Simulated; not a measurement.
**6-layer 2H-WSSe (2H stacking) in a perpendicular field**

Aim: how the 6-layer 2H-WSSe (2H stacking) screens a field along its normal, and what the field does to its bands. A positive field points along +c.

Method: plane-wave DFT, PBE-D3(BJ), built-in PAW.

### 1. Starting point

The cell holds 18 atoms: 6 Se, 6 W and 6 S. Its edges and angles: a = 3.250 Å, b = 3.250 Å, c = 104.779 Å, α = 90.0°, β = 90.0°, γ = 120.0°. Regions: layer 1: 2H-WSSe, 3 atoms (1 Se, 1 W and 1 S); layer 2: 2H-WSSe, 3 atoms (1 Se, 1 W and 1 S); layer 3: 2H-WSSe, 3 atoms (1 Se, 1 W and 1 S); layer 4: 2H-WSSe, 3 atoms (1 Se, 1 W and 1 S); layer 5: 2H-WSSe, 3 atoms (1 Se, 1 W and 1 S); layer 6: 2H-WSSe, 3 atoms (1 Se, 1 W and 1 S). Vacuum lies along c.

### 2. Relaxation

The starting cell is a guess, so the in-plane lattice and the atoms are relaxed first, with the slab cut off from its images along the normal.

The input, input.yaml:

```yaml
crystal:
  lattice:
    - [3.25, 0.0, 0.0]
    - [-1.625, 2.8145825623, 0.0]
    - [0.0, 0.0, 104.77887685]
  atoms:
    - { symbol: Se, position: [0.3333333333, 0.6666666667, 0.3240156892] }
    - { symbol: W, position: [0.0, 0.0, 0.3422514252] }
    - { symbol: S, position: [0.3333333333, 0.6666666667, 0.3584196924] }
    - { symbol: Se, position: [0.0, 0.0, 0.3875286129] }
    - { symbol: W, position: [0.3333333333, 0.6666666667, 0.4057643489] }
    - { symbol: S, position: [0.0, 0.0, 0.4219326161] }
    - { symbol: Se, position: [0.3333333333, 0.6666666667, 0.4510415366] }
    - { symbol: W, position: [0.0, 0.0, 0.4692772726] }
    - { symbol: S, position: [0.3333333333, 0.6666666667, 0.4854455397] }
    - { symbol: Se, position: [0.0, 0.0, 0.5145544603] }
    - { symbol: W, position: [0.3333333333, 0.6666666667, 0.5327901963] }
    - { symbol: S, position: [0.0, 0.0, 0.5489584634] }
    - { symbol: Se, position: [0.3333333333, 0.6666666667, 0.5780673839] }
    - { symbol: W, position: [0.0, 0.0, 0.5963031199] }
    - { symbol: S, position: [0.3333333333, 0.6666666667, 0.6124713871] }
    - { symbol: Se, position: [0.0, 0.0, 0.6415803076] }
    - { symbol: W, position: [0.3333333333, 0.6666666667, 0.6598160436] }
    - { symbol: S, position: [0.0, 0.0, 0.6759843108] }
  periodic: [true, true, false]
kpoints:
  mp_grid: { grid: [12, 12, 1] }
hamiltonian:
  xc: pbe
  dispersion: d3bj
scf:
  occupations: { method: fermi_dirac, width: 0.05 }
  convergence: { dr2_threshold: 1.0e-09 }
relax:
  f_tol: 0.004
  max_steps: 90
  cell: {}
output:
  write_potential: true
  write_density: true
  volumetric_format: npy
```

The run is started by

```
$ dft run input.yaml --threads 4 --pin off --max-ram 16384MiB --backend cpu --events-out ev --progress --plain --runs-dir out
```

Numbers of over 12 decimals in the logs are rounded to 6 here.

What it wrote:

```text
Warning: relax.cell: scf.convergence.dr2_threshold = 1e-9 eV is looser than the 8.19064510808e-11 eV advised for a relaxation that steers and ends on the stress (1e-10 eV for each atom of the cell: 18, times the square of relax.cell.stress_2d_tol = 0.05 N/m over 46.9 Å (the atoms' height at the walk's start and 5 Å past either face), 1.067e-2 GPa, over a crystal's default 0.05). What an SCF threshold leaves in a stress goes as its square root, and in the free energy as the threshold itself, and one threshold admits the most on a small cell: [figures from the program's tests cut] Set scf.convergence.dr2_threshold to 8.19064510808e-11 eV or tighter. [rest of the remark cut]
Engine: dft, aarch64-unknown-linux-gnu
Pseudopotentials: kind: paw
Pseudopotential: Se, paw, valence charge 16, recommended cutoff 420 eV (normal), Se.paw
Pseudopotential: W, paw, valence charge 14, recommended cutoff 420 eV (normal), W.paw
Pseudopotential: S, paw, valence charge 6, recommended cutoff 420 eV (normal), S.paw
Functional definition: PBE
  parameter kappa = 0.804
  parameter beta = 0.066725
  exchange = pbe_x(kappa = kappa, mu = beta*pi^2/3)
  correlation = pbe_c(beta = beta)
Crystal: 18 atoms, lattice volume = 958.454 Å³
Basis set: ecut = 420 eV, 19095 PW (Γ), exchange–correlation on 48×48×1440 points (8 copies of the dense FFT grid, shifted against one another)
Bands: 130, of which v1, the nominal top of the filled ones, is band 108 counted from 1 (107 counted from 0)
Symmetry: 6 space group operations
Space group: P3m1 (ITA 156), of the structure as read, at distance tolerance 9.9e-5 Å
k-points: 19 of 144 (time reversal used)
Non-local potential: Se, projectors of the file, l = 0: 2, l = 1: 2, l = 2: 3, l = 3: 1
Non-local potential: W, projectors of the file, l = 0: 3, l = 1: 2, l = 2: 2, l = 3: 1
Non-local potential: S, projectors of the file, l = 0: 2, l = 1: 2, l = 2: 2
PAW form: soft (Blöchl's): semilocal exchange-correlation on the pseudo side does not see the compensation charge
PAW one-centre angular grid: Se, 590 points (default); XC on 64 Gauss nodes
PAW one-centre angular grid: W, 590 points (default); XC on 64 Gauss nodes
PAW one-centre angular grid: S, 110 points (default); XC on 64 Gauss nodes
Initial density: superposition of atomic densities (neutral atoms: chi_scale 0, normalization atom), corrected by the library's trained network
Initial wavefunctions: pseudopotential atomic-orbital guess
Functional: x = pbe(κ = 0.804, μ = 0.219515), c = pbe(β = 0.066725)
SCF iter   1: F=—  HF=-100552.258233 eV  |F-HF|=—  |Δ(HF+E_count)|=         —  Δρ=3.54e-3  dr2=5.41e0  ethr=1.77e-3  ⟨swp⟩=10.3  Hψ=13153  notcnv=0  defer=14
preconditioner: auto → LDOS  [metal: Δε(μ)=0.091 eV  Ē_g=7.647 eV  σ=0.050 eV  W_gap=0.38  n_scr=70 (ndim 8)  ℏωp=12.5 eV  f_vac=0.616  D(μ)=2.50/eV (n_scr^D=22)  β→1.0]
SCF iter   2: F=—  HF=-100552.480694 eV  |F-HF|=—  |Δ(HF+E_count)|=   2.22e-1  Δρ=5.41e-3  dr2=1.99e0  ethr=1.77e-3  ⟨swp⟩=2.6  Hψ=3362  notcnv=0  defer=190
SCF iter   3: F=—  HF=-100552.316578 eV  |F-HF|=—  |Δ(HF+E_count)|=   1.64e-1  Δρ=3.17e-3  dr2=5.27e-1  ethr=9.23e-4  ⟨swp⟩=3.4  Hψ=3049  notcnv=0  defer=202
SCF iter   4: F=—  HF=-100552.338791 eV  |F-HF|=—  |Δ(HF+E_count)|=   2.22e-2  Δρ=3.28e-3  dr2=1.27e0  ethr=2.44e-4  ⟨swp⟩=4.0  Hψ=4742  notcnv=0  defer=226  recentre
SCF iter   5: F=—  HF=-100552.257313 eV  |F-HF|=—  |Δ(HF+E_count)|=   8.15e-2  Δρ=8.92e-4  dr2=1.27e-1  ethr=2.44e-4  ⟨swp⟩=4.3  Hψ=4937  notcnv=0  defer=227
SCF iter   6: F=—  HF=-100552.251856 eV  |F-HF|=—  |Δ(HF+E_count)|=   5.46e-3  Δρ=4.34e-4  dr2=4.01e-2  ethr=5.86e-5  ⟨swp⟩=2.7  Hψ=3651  notcnv=0  defer=218
SCF iter   7: F=—  HF=-100552.250601 eV  |F-HF|=—  |Δ(HF+E_count)|=   1.25e-3  Δρ=2.39e-4  dr2=9.16e-3  ethr=1.86e-5  ⟨swp⟩=2.7  Hψ=3132  notcnv=0  defer=218
SCF iter   8: F=—  HF=-100552.250365 eV  |F-HF|=—  |Δ(HF+E_count)|=   2.37e-4  Δρ=2.15e-4  dr2=2.91e-3  ethr=4.24e-6  ⟨swp⟩=2.7  Hψ=2895  notcnv=0  defer=218
SCF iter   9: F=—  HF=-100552.250181 eV  |F-HF|=—  |Δ(HF+E_count)|=   1.83e-4  Δρ=1.86e-4  dr2=4.12e-4  ethr=1.35e-6  ⟨swp⟩=2.8  Hψ=3051  notcnv=0  defer=218
SCF iter  10: F=—  HF=-100552.250325 eV  |F-HF|=—  |Δ(HF+E_count)|=   1.44e-4  Δρ=1.02e-4  dr2=1.98e-4  ethr=1.91e-7  ⟨swp⟩=3.1  Hψ=3884  notcnv=0  defer=218
SCF iter  11: F=—  HF=-100552.250362 eV  |F-HF|=—  |Δ(HF+E_count)|=   3.65e-5  Δρ=4.94e-5  dr2=6.91e-5  ethr=9.17e-8  ⟨swp⟩=2.6  Hψ=3305  notcnv=0  defer=218
SCF iter  12: F=—  HF=-100552.250348 eV  |F-HF|=—  |Δ(HF+E_count)|=   1.34e-5  Δρ=1.55e-5  dr2=9.08e-6  ethr=3.20e-8  ⟨swp⟩=2.9  Hψ=3549  notcnv=0  defer=217
SCF iter  13: F=—  HF=-100552.250162 eV  |F-HF|=—  |Δ(HF+E_count)|=   1.87e-4  Δρ=1.07e-5  dr2=5.52e-6  ethr=4.20e-9  ⟨swp⟩=3.0  Hψ=4180  notcnv=0  defer=218
SCF iter  14: F=—  HF=-100552.250162 eV  |F-HF|=—  |Δ(HF+E_count)|=   9.85e-9  Δρ=5.66e-6  dr2=1.34e-6  ethr=2.56e-9  ⟨swp⟩=2.7  Hψ=3452  notcnv=0  defer=218
SCF iter  15: F=—  HF=-100552.250161 eV  |F-HF|=—  |Δ(HF+E_count)|=   2.28e-8  Δρ=2.45e-6  dr2=1.04e-7  ethr=6.19e-10  ⟨swp⟩=2.9  Hψ=4412  notcnv=0  defer=218
SCF iter  16: F=—  HF=-100552.250161 eV  |F-HF|=—  |Δ(HF+E_count)|=   1.88e-8  Δρ=1.73e-6  dr2=2.92e-8  ethr=4.80e-11  ⟨swp⟩=3.6  Hψ=4427  notcnv=0  defer=218
SCF iter  17: F=—  HF=-100552.250161 eV  |F-HF|=—  |Δ(HF+E_count)|=   1.94e-8  Δρ=1.29e-6  dr2=4.75e-8  ethr=1.35e-11  ⟨swp⟩=3.1  Hψ=4797  notcnv=0  defer=218
SCF iter  18: F=—  HF=-100552.250162 eV  |F-HF|=—  |Δ(HF+E_count)|=   1.50e-8  Δρ=8.51e-7  dr2=3.83e-8  ethr=1.35e-11  ⟨swp⟩=3.0  Hψ=3779  notcnv=0  defer=218
SCF iter  19: F=—  HF=-100552.250162 eV  |F-HF|=—  |Δ(HF+E_count)|=   1.78e-9  Δρ=4.54e-7  dr2=2.23e-9  ethr=1.35e-11  ⟨swp⟩=2.8  Hψ=3402  notcnv=0  defer=218
SCF iter  20: F=—  HF=-100552.250162 eV  |F-HF|=—  |Δ(HF+E_count)|=   6.58e-9  Δρ=2.42e-7  dr2=3.99e-9  ethr=1.00e-12  ⟨swp⟩=11.8  Hψ=17764  notcnv=0
SCF iter  21: F=—  HF=-100552.250162 eV  |F-HF|=—  |Δ(HF+E_count)|=   3.75e-9  Δρ=1.88e-7  dr2=1.88e-9  ethr=1.03e-12  ⟨swp⟩=2.0  Hψ=2913  notcnv=0  defer=218
SCF iter  22: F=-100552.250162 eV  HF=-100552.250162 eV  |F-HF|=9.46e-10  |Δ(HF+E_count)|=   1.44e-9  Δρ=1.27e-7  dr2=6.59e-10  ethr=1.00e-12  ⟨swp⟩=10.3  Hψ=14161  notcnv=0
SCF 1 converged in 22 iterations: F = -100552.250162 eV  dr2 = 6.59e-10
  greatest PAW one-centre occupation: 1.000 electrons in one spin orbital (limit 2), on the Se atom at site 15 (counted from 0), in its partial waves of l = 2
[...]
relax step  15: F+E_penalty+E_count = -100555.51432404 eV  Δ(F+E_penalty+E_count) = +6.185e-6 eV  max|allowed force component| = 1.945e-3 eV/Å  Δτ_max = 0.0068 Å  P = -0.035 N/m  Ω = 938.729 Å³  energy of the carried Pulay correction = +1.071e-3 eV  fix = [c, alpha, beta]  reactions: c -0.000 N/m  (12 SCF iters, accepted)
Initial wavefunctions: pseudopotential atomic-orbital guess (no wavefunctions were taken with the density)
iter 1 solved again at ethr=2.54e-7 eV; its pass at ethr=3.10e-3 eV (dr2=5.49e-4 eV) is discarded
SCF iter   1: F=—  HF=-100555.513275 eV  |F-HF|=—  |Δ(HF+E_count)|=         —  Δρ=2.03e-5  dr2=5.64e-7  ethr=2.54e-7  ⟨swp⟩=7.1  Hψ=25605  notcnv=0
preconditioner: auto → LDOS  [insulator: Δε(μ)=0.156 eV  Ē_g=8.444 eV  σ=0.050 eV  W_gap=0.64  n_scr=70 (ndim 8)  ℏωp=12.6 eV  f_vac=0.639  D(μ)=0.65/eV (n_scr^D=10)  ε∞_Penn≈3.2  β→1.0]
SCF iter   2: F=—  HF=-100555.513085 eV  |F-HF|=—  |Δ(HF+E_count)|=   1.90e-4  Δρ=2.65e-6  dr2=9.38e-8  ethr=2.61e-10  ⟨swp⟩=5.4  Hψ=8247  notcnv=0
SCF iter   3: F=—  HF=-100555.513085 eV  |F-HF|=—  |Δ(HF+E_count)|=   6.53e-9  Δρ=2.24e-6  dr2=4.17e-7  ethr=4.34e-11  ⟨swp⟩=3.5  Hψ=5639  notcnv=0  recentre
SCF iter   4: F=—  HF=-100555.513085 eV  |F-HF|=—  |Δ(HF+E_count)|=   5.50e-9  Δρ=2.08e-6  dr2=4.46e-7  ethr=4.34e-11  ⟨swp⟩=4.1  Hψ=5360  notcnv=0
SCF iter   5: F=—  HF=-100555.513085 eV  |F-HF|=—  |Δ(HF+E_count)|=   3.92e-8  Δρ=7.75e-7  dr2=3.12e-8  ethr=4.34e-11  ⟨swp⟩=3.2  Hψ=4243  notcnv=0
SCF iter   6: F=-100555.513085 eV  HF=-100555.513085 eV  |F-HF|=1.38e-9  |Δ(HF+E_count)|=   2.50e-9  Δρ=3.34e-7  dr2=5.42e-10  ethr=1.00e-12  ⟨swp⟩=17.3  Hψ=24819  notcnv=0
SCF 16 converged in 6 iterations: F = -100555.513085 eV  dr2 = 5.42e-10
relax step  16: F+E_penalty+E_count = -100555.51308527 eV  Δ(F+E_penalty+E_count) = +1.239e-3 eV  max|allowed force component| = 2.004e-3 eV/Å  Δτ_max = 0.0000 Å  P = -0.019 N/m  Ω = 938.729 Å³  fix = [c, alpha, beta]  reactions: c -0.000 N/m  stress off target by 1.89e-2 N/m on what of the cell is left free  SCF on the basis re-selected at this cell (its energy is not comparable with the rows above)  (6 SCF iters)
basis re-selected at this cell: Δ(F+E_penalty+E_count) = +1.239e-3 eV, ΔP = +0.016 N/m vs the last step (what re-selecting the basis moved, of the pressure what is left beyond the Pulay correction that the steps carried, after the strain that the cell walked since its last selection, with what the two solves' SCF thresholds leave and, on support functions, any second-order correction that the steps lacked; it is no m [...]
WARN: The output density's exchange-correlation potential varies sharply where the density is thin. Do not read a vacuum level from v_tot or v_xc, or from such a field of the output density. On a cell that repeats whose density bears no net charge and no dipole along the vacuum's axis use v_es (v_loc + v_h of the components); under efield.dipole_correction with no amplitude use v_es + v_field, which holds any externa [...]
SCF converged after 6 iterations
Free energy (F): -100555.513085 eV
Harris-Foulkes:  -100555.513085 eV  (|F-HF|=1.38e-9)
Internal energy: -100555.507267 eV  (E = F + TS)
E sigma→0 (E₀):  -100555.510176 eV
Entropy (-TS):   -0.005818 eV (-0.323 meV/atom)
Fermi energy:    -4.525956 eV
--- Per-component energies (eV) ---
  E_band       = -6859.102769
  E_kinetic    = 4071.077915
  E_local      = -6540416.271929  (includes V_loc(G=0)·N_el)
  E_nonlocal   = -3397.954309
  E_hartree    = 3267455.250214
  E_xc         = -2817.813877
  E_vxc        = -2557.862303  (∫ρ·V_xc dr)
  E_paw        = -66445.742285  (= ΣΔE_a)
  E_vpaw       = 531.407142  (= ΣTr[D̂ρ^β])
  E_aug_tail   = -0.003978  (compensation charges beyond the density's cutoff)
  E_ewald      = 3241003.753121
  E_disp       = -7.802140  (pairwise vdW)
  E_smearing   = -0.005818  (= −TS)
  E_closure    = -0.000000  (closes the sum)
  Σ components = -100555.513085   (vs F -100555.513085, Δ=0.00e0)
--- Forces (eV/Å), atoms counted from 1 ---
  atom   1  Se     0.00000000     0.00000000    -0.00166985
  atom   2  W      0.00000000     0.00000000     0.00042060
  atom   3  S     -0.00000000     0.00000000     0.00053494
  atom   4  Se     0.00000000     0.00000000    -0.00009445
  atom   5  W      0.00000000     0.00000000     0.00002179
  atom   6  S      0.00000000     0.00000000    -0.00024102
  atom   7  Se     0.00000000     0.00000000     0.00061978
  atom   8  W      0.00000000     0.00000000    -0.00000375
  atom   9  S      0.00000000     0.00000000     0.00036923
  atom  10  Se    -0.00000000     0.00000000    -0.00200379
  atom  11  W      0.00000000     0.00000000     0.00032418
  atom  12  S      0.00000000    -0.00000000     0.00054231
  atom  13  Se     0.00000000     0.00000000     0.00073819
  atom  14  W      0.00000000     0.00000000     0.00035549
  atom  15  S     -0.00000000     0.00000000    -0.00073402
  atom  16  Se     0.00000000     0.00000000     0.00152868
  atom  17  W      0.00000000     0.00000000    -0.00029947
  atom  18  S      0.00000000    -0.00000000    -0.00040801
  max |Σ_I F_I| component: 8.44e-7 eV/Å
--- 2D stress c σ (N/m, compression-positive) ---
       -0.018895       0.000000       0.000000
        0.000000      -0.018895       0.000000
        0.000000       0.000000      -0.000000
  P = ½ c Tr σ = -0.0189 N/m
--- Band table (eV; the first three rows and the last of 19) ---
  k-point 0: bands = [... 104 lower, -5.3206, -5.1008, -4.8351, -4.4617, -3.2024, -3.2024, -2.9287, -2.9287, ... 18 higher]
  k-point 1: bands = [... 104 lower, -5.3977, -5.1940, -4.9718, -4.6229, -3.3545, -3.2595, -3.1685, -2.9641, ... 18 higher]
  k-point 2: bands = [... 104 lower, -5.8125, -5.5764, -5.3486, -5.0302, -3.9436, -3.5340, -3.4059, -3.2834, ... 18 higher]
  k-point 18: bands = [... 104 lower, -5.5777, -5.3306, -5.0736, -4.6575, -4.3160, -3.9804, -3.7244, -3.4789, ... 18 higher]
  the weakly bound empty levels are not read free of the cell's end (no_gap_told)
--- Relaxed structure (15 steps of the walk, 12 accepted, 1 SCFs on fresh bases) ---
  F+E_penalty+E_count = -100555.51308527 eV   max|allowed force component| = 2.004e-3 eV/Å   (the final SCF, on the basis selected at the relaxed cell)
  cell:  # Å, volume = 938.7290 Å³
    - [3.216384, -2.488059354673552e-18, 0]
    - [-1.608192, 2.785471, 0]
    - [0, 0, 104.77887685]
  atoms:
    - { symbol: Se, position: [0.333333, 0.666667, 0.335913] }
    - { symbol: W, position: [-2.4069822931138653e-17, -2.7755575615628914e-17, 0.352338] }
    - { symbol: S, position: [0.333333, 0.666667, 0.367055] }
    - { symbol: Se, position: [-1.8791989037494045e-17, -2.775557561562891e-17, 0.395404] }
    - { symbol: W, position: [0.333333, 0.666667, 0.411811] }
    - { symbol: S, position: [-1.0926787252559176e-17, -2.775557561562892e-17, 0.426512] }
    - { symbol: Se, position: [0.333333, 0.666667, 0.454821] }
    - { symbol: W, position: [-4.646350145275794e-18, -2.775557561562891e-17, 0.471224] }
    - { symbol: S, position: [0.333333, 0.666667, 0.485924] }
    - { symbol: Se, position: [7.420341496371253e-19, -2.775557561562891e-17, 0.514243] }
    - { symbol: W, position: [0.333333, 0.666667, 0.530646] }
    - { symbol: S, position: [8.624357812200672e-18, -2.775557561562891e-17, 0.545344] }
    - { symbol: Se, position: [0.333333, 0.666667, 0.573648] }
    - { symbol: W, position: [1.4915616293359383e-17, -2.7755575615628907e-17, 0.590052] }
    - { symbol: S, position: [0.333333, 0.666667, 0.604742] }
    - { symbol: Se, position: [2.0473147873693974e-17, -2.7755575615628907e-17, 0.633001] }
    - { symbol: W, position: [0.333333, 0.666667, 0.649398] }
    - { symbol: S, position: [2.829632660722646e-17, -2.7755575615628907e-17, 0.664126] }
```

The job ended after 44 min (4 threads of Arm Neoverse V1, shared host; peak memory 3.7 GiB).

Step by step:

```tsv
step	energy less that of the first step (eV)	largest force component (eV/Å)	volume (Å³)
1	0.0000	2.6770	958.45
2	-2.9752	1.0329	933.23
3	-3.1186	0.1572	941.62
4	-3.1582	0.1235	932.18
5	-3.2027	0.0864	938.15
6	-3.2401	0.0339	936.94
7	-3.2592	0.0236	937.90
8	-3.2521	0.0709	940.09
9	-3.2629	0.0184	938.13
10	-3.2612	0.0431	939.25
11	-3.2636	0.0205	938.88
12	-3.2633	0.0271	938.44
13	-3.2642	0.0122	938.61
14	-3.2642	0.0039	938.62
15	-3.2642	0.0019	938.73
16*	-3.2629	0.0020	938.73
```

Relaxation steps marked * repeat the geometry before them on a plane-wave basis chosen anew for their cell, so energy and pressure can jump there. Relaxation steps 8, 10, 12 were tried and not accepted.

The run keeps the 6 symmetry operations that it works with, so distortions that break them were not tested.

```tsv
cell as run	before	after	change
a (Å)	3.250	3.216	-1.0 %
b (Å)	3.250	3.216	-1.0 %
```

The atoms that moved most (Å, along periodic axes as changes of fractional coordinates times the final cell, across vacuum about the mean position):

```tsv
atom	dx	dy	dz	length
Se1	0.000	0.000	1.247	1.247
S18	0.000	0.000	-1.242	1.242
W17	0.000	0.000	-1.092	1.092
W2	0.000	0.000	1.057	1.057
S3	0.000	0.000	0.905	0.905
Se16	0.000	0.000	-0.899	0.899
Se4	0.000	0.000	0.825	0.825
S15	0.000	0.000	-0.810	0.810
```

Numbers from this step:

| Property | Result |
| --- | --- |
| energy at zero smearing | -100555.5102 eV |

The lattice constant a goes from 3.250 to 3.216 Å.

[end of part 1 of 3]

[Logs are printed without paths, hosts, clocks, repeated set-up lines and the standing remarks that a program may print on its own settings, such as how far it seeks lower states.]

[Hosts, paths, dates, database ids (printed as entryN), source tags and the programs' standing remarks are cut or masked in the printed files.]

[Maps of the electrostatic potential energy from the program leave out the sawtooth potential of an applied field or a dipole correction, so their vacuum need not be flat; planar profiles and work functions include it.]
